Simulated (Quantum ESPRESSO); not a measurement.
# Au (Gold): phonons and their coupling to the electrons, part 2 of 4

How strong is the electron-phonon coupling in Au (Gold)?

Quantum ESPRESSO 7.5; DFT PBEsol, scalar-relativistic, plane waves, GBRV ultrasoft pseudopotentials.

So far. Step 2 (A probe with smearing): No gap opens on this mesh, so smearing is kept; the start stands at 2.2 GPa. Step 4 (Self-consistent run for the response): The cell stands at 0.076 GPa, close enough for phonons. The relaxed cell has a = 4.079 Å (conventional setting).

The database entry behind the starting cell differs from later determinations by our own check (0.1 to 0.3 % short, probably kX units), so it need not match the best structure at ambient conditions.

### Step 7. Phonons on a q mesh

Linear response treats each wavevector in the unit cell, with no supercell; the 4×4×4 mesh fixes the range of the force constants to be had. The change of the potential is kept for the electron-phonon matrix elements.

Contents of ph.in:

```
phonons
&INPUTPH
  prefix          = 'x'
  outdir          = './tmp'
  fildyn          = 'x.dyn'
  tr2_ph          = 1.0d-18
  alpha_mix(1)    = 0.4
  nmix_ph         = 8
  ldisp           = .true.
  nq1             = 4
  nq2             = 4
  nq3             = 4
  electron_phonon = 'interpolated'
  fildvscf        = 'dvscf'
  el_ph_sigma     = 0.005
  el_ph_nsigma    = 10
/
```

Launch:

```bash
> OMP_NUM_THREADS=1 mpirun -n 4 ph.x -nk 4 -in ph.in > ph.out
```

Output:

```text
[banners, grids, parts of the stress and lines that vanish by symmetry left out]
[banner, memory and clock lines left out]
Program PHONON v.7.5

     ./tmp/x.save/

     IMPORTANT: XC functional enforced from input :
     Exchange-correlation= PBESOL
                           (   1   4  10   8   0   0   0)
     Any further DFT definition will be discarded
     Please, verify this is what you really want

     G-vector sticks info

     Reading collected, re-writing distributed wavefunctions in ./tmp/

     Dynamical matrices for ( 4, 4, 4)  uniform grid of q-points
     (   8 q-points):
       N         xq(1)         xq(2)         xq(3)
       1   0.000000000   0.000000000   0.000000000
       2   0.176776695   0.176776695  -0.176776695
[...]
Number and degeneracy of irreps per q-point
       N         xq(1)         xq(2)         xq(3)   N irreps
       1   0.000000000   0.000000000   0.000000000       1
        3
       2   0.176776695   0.176776695  -0.176776695       2
        1   2
[...]
1   2
[...]
1   2
[...]
No degeneracy
[...]
No degeneracy
       7  -0.707106781   0.000000000   0.000000000       2
        1   2
       8  -0.707106781   0.353553391   0.000000000       2
        1   2

     Saving dvscf to file. Distribute only q points, not irreducible representations.

     Calculation of q =    0.0000000   0.0000000   0.0000000

     phonons

     bravais-lattice index     =            0
     lattice parameter (alat)  =       5.4504  a.u.
     unit-cell volume          =     114.4903 (a.u.)^3
     number of atoms/cell      =            1
     number of atomic types    =            1
     kinetic-energy cut-off    =      40.0000  Ry
     charge density cut-off    =     240.0000  Ry
     convergence threshold     =      1.0E-18
     beta                      =       0.4000
     number of iterations used =            8
     Exchange-correlation= PBESOL
                           (   1   4  10   8   0   0   0)

     celldm(1)=    5.45039  celldm(2)=    0.00000  celldm(3)=    0.00000
     celldm(4)=    0.00000  celldm(5)=    0.00000  celldm(6)=    0.00000

     crystal axes: (cart. coord. in units of alat)
               a(1) = (  0.0000  0.7071  0.7071 )
               a(2) = (  0.7071  0.0000  0.7071 )
               a(3) = (  0.7071  0.7071  0.0000 )

     reciprocal axes: (cart. coord. in units 2 pi/alat)
               b(1) = ( -0.7071  0.7071  0.7071 )
               b(2) = (  0.7071 -0.7071  0.7071 )
               b(3) = (  0.7071  0.7071 -0.7071 )

     Atoms inside the unit cell:

     Cartesian axes

     site n.  atom      mass           positions (alat units)
        1  Au    196.9666   tau(    1) = (    0.00000    0.00000    0.00000  )

     Computing dynamical matrix for
                    q = (   0.0000000   0.0000000   0.0000000 )

     49 Sym.Ops. (with q -> -q+G )

     G cutoff =  180.5957  (   7239 G-vectors)     FFT grid: ( 27, 27, 27)
     G cutoff =  120.3971  (   3839 G-vectors)  smooth grid: ( 24, 24, 24)

     number of k points=   145  Marzari-Vanderbilt smearing, width (Ry)=  0.0200

     PseudoPot. # 1 for Au read from file:
     ./pseudo/Au.upf
     Pseudo is Ultrasoft + core correction, Zval = 11.0

     Mode symmetry, O_h (m-3m)  point group:

     Atomic displacements:
     There are    1 irreducible representations

     Representation     1      3 modes -  To be done

     Alpha used in Ewald sum =   2.5000

     Representation #   1 modes #   1   2   3

     Self-consistent Calculation
      iter #   1   av.it.:   6.6
      thresh= 1.000E-02 alpha_mix =  0.400 |ddv_scf|^2 =  1.992E-06
      iter #   2   av.it.:  10.8
      thresh= 1.411E-04 alpha_mix =  0.400 |ddv_scf|^2 =  1.504E-07
[...]
End of self-consistent calculation

     Convergence has been achieved

     Number of q in the star =    1
     List of q in the star:
[...]
Diagonalizing the dynamical matrix

     q = (    0.000000000   0.000000000   0.000000000 )

 **************************************************************************
     freq (    1) =      -0.362905 [THz] =     -12.105202 [cm-1]
     freq (    2) =      -0.362905 [THz] =     -12.105202 [cm-1]
     freq (    3) =      -0.362905 [THz] =     -12.105202 [cm-1]
 **************************************************************************

     Mode symmetry, O_h (m-3m)  point group:

     freq (   1-   3) =        -12.1  [cm-1]   --> T_1u G_15  G_4- I
     Electron-phonon interaction  ...

     [... narrower broadenings left out ...]
     Gaussian Broadening:   0.020 Ry, ngauss=   0
     DOS =  1.881003 states/spin/Ry/Unit Cell at Ef= 15.537470 eV
     lambda(    1)=  0.0000   gamma=    0.00 GHz
     lambda(    2)=  0.0000   gamma=    0.00 GHz
     lambda(    3)=  0.0000   gamma=    0.00 GHz
     [... wider broadenings left out ...]

     Number of q in the star =    1
     List of q in the star:
[...]
Calculation of q =    0.1767767   0.1767767  -0.1767767
     [... set-up and bands at k+q left out ...]

     Mode symmetry, C_3v (3m)   point group:

     Atomic displacements:
     There are    2 irreducible representations

     Representation     1      1 modes -  To be done

[...]
Message from routine init_vloc:
     Interpolation table for Vloc re-allocated

     Alpha used in Ewald sum =   2.5000

     Representation #   1 mode #   1

     Self-consistent Calculation

[...]
[... iterations left out ...]
[...]
End of self-consistent calculation

     Convergence has been achieved

     Representation #   2 modes #   2   3

[...]
[... iterations left out ...]
[...]
Convergence has been achieved

[...]
Diagonalizing the dynamical matrix

     q = (    0.176776695   0.176776695  -0.176776695 )

[...]
freq (    1) =       1.092340 [THz] =      36.436524 [cm-1]
     freq (    2) =       1.092340 [THz] =      36.436524 [cm-1]
     freq (    3) =       3.167214 [THz] =     105.646883 [cm-1]
[...]
Mode symmetry, C_3v (3m)   point group:

     freq (   1-   2) =         36.4  [cm-1]   --> E    L_3
     freq (   3-   3) =        105.6  [cm-1]   --> A_1  L_1
     Electron-phonon interaction  ...

     [... narrower broadenings left out ...]
     Gaussian Broadening:   0.020 Ry, ngauss=   0
     DOS =  1.881003 states/spin/Ry/Unit Cell at Ef= 15.537470 eV
     lambda(    1)=  0.0686   gamma=    0.15 GHz
     lambda(    2)=  0.0679   gamma=    0.15 GHz
     lambda(    3)=  0.0376   gamma=    0.68 GHz
     [... wider broadenings left out ...]

[...]
[... set-up and bands at k+q left out ...]

     Mode symmetry, D_3d (-3m)  point group:

[...]
Representation #   1 mode #   1

[...]
Convergence has been achieved

     Representation #   2 modes #   2   3

[...]
Convergence has been achieved

[...]
q = (   -0.353553391  -0.353553391   0.353553391 )

[...]
freq (    1) =       1.783035 [THz] =      59.475638 [cm-1]
     freq (    2) =       1.783035 [THz] =      59.475638 [cm-1]
     freq (    3) =       4.618700 [THz] =     154.063264 [cm-1]
[...]
Mode symmetry, D_3d (-3m)  point group:

     freq (   1-   2) =         59.5  [cm-1]   --> E_u  L_3'
     freq (   3-   3) =        154.1  [cm-1]   --> A_2u L_2'
[...]
lambda(    1)=  0.0469   gamma=    0.27 GHz
     lambda(    2)=  0.0517   gamma=    0.30 GHz
     lambda(    3)=  0.0205   gamma=    0.79 GHz
[...]
Mode symmetry, C_4v (4mm)  point group:

[...]
Convergence has been achieved

     Representation #   2 modes #   2   3

[...]
Convergence has been achieved

[...]
q = (    0.353553391   0.000000000   0.000000000 )

[...]
freq (    1) =       1.656750 [THz] =      55.263217 [cm-1]
     freq (    2) =       1.656750 [THz] =      55.263217 [cm-1]
     freq (    3) =       3.301200 [THz] =     110.116187 [cm-1]
[...]
Mode symmetry, C_4v (4mm)  point group:

     freq (   1-   2) =         55.3  [cm-1]   --> E    G_5 D_5
     freq (   3-   3) =        110.1  [cm-1]   --> A_1  G_1 D_1
[...]
lambda(    1)=  0.0538   gamma=    0.27 GHz
     lambda(    2)=  0.0542   gamma=    0.27 GHz
     lambda(    3)=  0.0452   gamma=    0.89 GHz
[...]
Mode symmetry, C_s (m)     point group:

[...]
Convergence has been achieved

[...]
Convergence has been achieved

[...]
Convergence has been achieved

[...]
q = (   -0.176776695  -0.530330086   0.530330086 )

[...]
freq (    1) =       2.116771 [THz] =      70.607897 [cm-1]
     freq (    2) =       2.639161 [THz] =      88.032924 [cm-1]
     freq (    3) =       4.158262 [THz] =     138.704702 [cm-1]
[...]
Mode symmetry, C_s (m)     point group:

     freq (   1-   1) =         70.6  [cm-1]   --> A''
     freq (   2-   2) =         88.0  [cm-1]   --> A'
     freq (   3-   3) =        138.7  [cm-1]   --> A'
[...]
lambda(    1)=  0.1057   gamma=    0.85 GHz
     lambda(    2)=  0.0822   gamma=    1.03 GHz
     lambda(    3)=  0.0204   gamma=    0.63 GHz
[...]
Mode symmetry, C_2v (mm2)  point group:

[...]
Convergence has been achieved

[...]
Convergence has been achieved

[...]
Convergence has been achieved

[...]
q = (    0.000000000  -0.353553391   0.353553391 )

[...]
freq (    1) =       1.655014 [THz] =      55.205329 [cm-1]
     freq (    2) =       2.627488 [THz] =      87.643556 [cm-1]
     freq (    3) =       3.882413 [THz] =     129.503358 [cm-1]
[...]
Mode symmetry, C_2v (mm2)  point group:

     freq (   1-   1) =         55.2  [cm-1]   --> B_1  D_3  S_3
     freq (   2-   2) =         87.6  [cm-1]   --> B_2  D_4  S_4
     freq (   3-   3) =        129.5  [cm-1]   --> A_1  D_1  S_1
[...]
lambda(    1)=  0.0522   gamma=    0.26 GHz
     lambda(    2)=  0.0721   gamma=    0.89 GHz
     lambda(    3)=  0.0420   gamma=    1.14 GHz
[...]
Calculation of q =   -0.7071068   0.0000000   0.0000000
     [... set-up and bands at k+q left out ...]

     Mode symmetry, D_4h(4/mmm) point group:

     Atomic displacements:
     There are    2 irreducible representations

[...]
Alpha used in Ewald sum =   2.5000

     Representation #   1 mode #   1

[...]
Convergence has been achieved

     Representation #   2 modes #   2   3

[...]
Convergence has been achieved

[...]
Diagonalizing the dynamical matrix

     q = (   -0.707106781   0.000000000   0.000000000 )

[...]
freq (    1) =       2.570391 [THz] =      85.739026 [cm-1]
     freq (    2) =       2.570391 [THz] =      85.739026 [cm-1]
     freq (    3) =       4.496189 [THz] =     149.976724 [cm-1]
[...]
Mode symmetry, D_4h(4/mmm) point group:

     freq (   1-   2) =         85.7  [cm-1]   --> E_u  X_5' M_5'
     freq (   3-   3) =        150.0  [cm-1]   --> A_2u X_4' M_4'
     Electron-phonon interaction  ...

     [... narrower broadenings left out ...]
     Gaussian Broadening:   0.020 Ry, ngauss=   0
     DOS =  1.881003 states/spin/Ry/Unit Cell at Ef= 15.537470 eV
     lambda(    1)=  0.0718   gamma=    0.85 GHz
     lambda(    2)=  0.0609   gamma=    0.72 GHz
     lambda(    3)=  0.0304   gamma=    1.10 GHz
     [... wider broadenings left out ...]

[...]
Calculation of q =   -0.7071068   0.3535534   0.0000000
     [... set-up and bands at k+q left out ...]

     Mode symmetry, D_2d (-42m) point group:

     Atomic displacements:
     There are    2 irreducible representations

     Representation     1      1 modes -  To be done

     Representation     2      2 modes -  To be done

     Alpha used in Ewald sum =   2.5000

     Representation #   1 mode #   1

     Self-consistent Calculation

[...]
[... iterations left out ...]
[...]
End of self-consistent calculation

     Convergence has been achieved

     Representation #   2 modes #   2   3

     Self-consistent Calculation

      iter #   1   av.it.:   7.2
      thresh= 1.000E-02 alpha_mix =  0.400 |ddv_scf|^2 =  6.986E-05

      [... iterations left out ...]
      iter #  10   av.it.:  10.9
      thresh= 5.556E-10 alpha_mix =  0.400 |ddv_scf|^2 =  1.245E-19

     End of self-consistent calculation

     Convergence has been achieved

     Number of q in the star =    6
     List of q in the star:
[...]
Diagonalizing the dynamical matrix

     q = (   -0.707106781   0.353553391   0.000000000 )

 **************************************************************************
     freq (    1) =       2.544113 [THz] =      84.862477 [cm-1]
     freq (    2) =       3.564015 [THz] =     118.882758 [cm-1]
     freq (    3) =       3.564015 [THz] =     118.882758 [cm-1]
 **************************************************************************

     Mode symmetry, D_2d (-42m) point group:

     freq (   1-   1) =         84.9  [cm-1]   --> B_2  X_3  W_2
     freq (   2-   3) =        118.9  [cm-1]   --> E    X_5  W_3
     Electron-phonon interaction  ...

     [... narrower broadenings left out ...]
     Gaussian Broadening:   0.020 Ry, ngauss=   0
     DOS =  1.881003 states/spin/Ry/Unit Cell at Ef= 15.537470 eV
     lambda(    1)=  0.1107   gamma=    1.29 GHz
     lambda(    2)=  0.0472   gamma=    1.08 GHz
     lambda(    3)=  0.0472   gamma=    1.08 GHz
     [... wider broadenings left out ...]

     Number of q in the star =    6
     List of q in the star:
[...]
5   0.353553391   0.000000000  -0.707106781
          6  -0.353553391   0.000000000   0.707106781


[key lines of the parts left out:]
the Fermi energy is    15.4922 ev
```

Elapsed: 22 min, on 4 MPI ranks of Arm Neoverse V1, shared host; 90 min of CPU time.

Numbers from this step:

```
largest acoustic frequency at the zone centre before the sum rule  : -12.11 cm⁻¹
lowest mode on the q mesh (acoustic ones at the zone centre apart) : 36.44 cm⁻¹
```

Frequencies (cm⁻¹) at each irreducible wavevector; negative means imaginary. Frequencies by wavevector:

```
  q (fractions)  star  mode 1  mode 2  mode 3
          0 0 0     1  -12.11  -12.11  -12.11
       0 0 0.25     8   36.44   36.44   105.7
       0 0 -0.5     4   59.48   59.48   154.1
    0 0.25 0.25     6   55.26   55.26   110.1
    0 0.25 -0.5    24   70.61   88.03   138.7
   0 0.25 -0.25    12   55.21   87.64   129.5
    0 -0.5 -0.5     3   85.74   85.74     150
0.25 -0.5 -0.25     6   84.86   118.9   118.9
```

Couplings of single modes at a Gaussian broadening of 0.02 Ry, as ph.x prints them; it sets λ to zero for modes under 20 cm⁻¹. Mode couplings:

```
  q (fractions)  mode  frequency (cm⁻¹)       λ  linewidth γ (GHz)
       0 0 0.25     1             36.44  0.0686               0.15
       0 0 0.25     2             36.44  0.0679               0.15
       0 0 0.25     3             105.7  0.0376               0.68
       0 0 -0.5     1             59.48  0.0469               0.27
       0 0 -0.5     2             59.48  0.0517                0.3
       0 0 -0.5     3             154.1  0.0205               0.79
    0 0.25 0.25     1             55.26  0.0538               0.27
    0 0.25 0.25     2             55.26  0.0542               0.27
    0 0.25 0.25     3             110.1  0.0452               0.89
    0 0.25 -0.5     1             70.61  0.1057               0.85
    0 0.25 -0.5     2             88.03  0.0822               1.03
    0 0.25 -0.5     3             138.7  0.0204               0.63
   0 0.25 -0.25     1             55.21  0.0522               0.26
   0 0.25 -0.25     2             87.64  0.0721               0.89
   0 0.25 -0.25     3             129.5   0.042               1.14
    0 -0.5 -0.5     1             85.74  0.0718               0.85
    0 -0.5 -0.5     2             85.74  0.0609               0.72
    0 -0.5 -0.5     3               150  0.0304                1.1
0.25 -0.5 -0.25     1             84.86  0.1107               1.29
0.25 -0.5 -0.25     2             118.9  0.0472               1.08
0.25 -0.5 -0.25     3             118.9  0.0472               1.08
```

The acoustic modes at Γ come out as far as 12.1 cm⁻¹ from zero, where they should vanish, a sizeable error of basis and grid or of the response kernel of this functional.

### Step 8. Fourier transform to real space

The dynamical matrices of the mesh are Fourier-transformed to force constants in real space.

Contents of q2r.in:

```
&INPUT
  fildyn = 'x.dyn'
  zasr   = 'crystal'
  flfrc  = 'x.fc'
  la2F   = .true.
/
```

Launch:

```bash
> q2r.x < q2r.in > q2r.out
```

Output:

```text
[banners, grids, parts of the stress and lines that vanish by symmetry left out]
[banner, memory and clock lines left out]
Program Q2R v.7.5

  reading grid info from file x.dyn0

  reading force constants from file x.dyn1
  Dielectric Tensor not found
  nqs=            1
 q=   0.00000000  0.00000000  0.00000000
  reading force constants from file x.dyn2
  nqs=            8
 q=   0.17677670  0.17677670 -0.17677670
[...]
reading force constants from file x.dyn7
  nqs=            3
[...]
reading force constants from file x.dyn8
  nqs=            6
[...]
q=   0.35355339 -0.00000000 -0.70710678
 q=  -0.35355339 -0.00000000  0.70710678

      q-space grid ok, #points =   64

      fft-check success (sum of imaginary terms < 10^-12)

   Preparing gamma for a2F

 Broadening =      0.005
      q-space grid ok, #points =   64

      fft-check success (sum of imaginary terms < 10^-12)

 Broadening =      0.010
[...]
Broadening =      0.045
      q-space grid ok, #points =   64

      fft-check success (sum of imaginary terms < 10^-12)

 Broadening =      0.050
      q-space grid ok, #points =   64

      fft-check success (sum of imaginary terms < 10^-12)
```

Elapsed: 0.49 s, on 1 thread.

(Part 2 of 4 ends here.)

[Host names and launcher messages were left out of these logs when they were recorded.]

[Logs are printed without paths, hosts, clocks, repeated set-up lines and the standing remarks that a program may print on its own settings, such as how far it seeks lower states.]

[Hosts, paths, dates, database ids (printed as entryN), source tags and the programs' standing remarks are cut or masked in the printed files.]
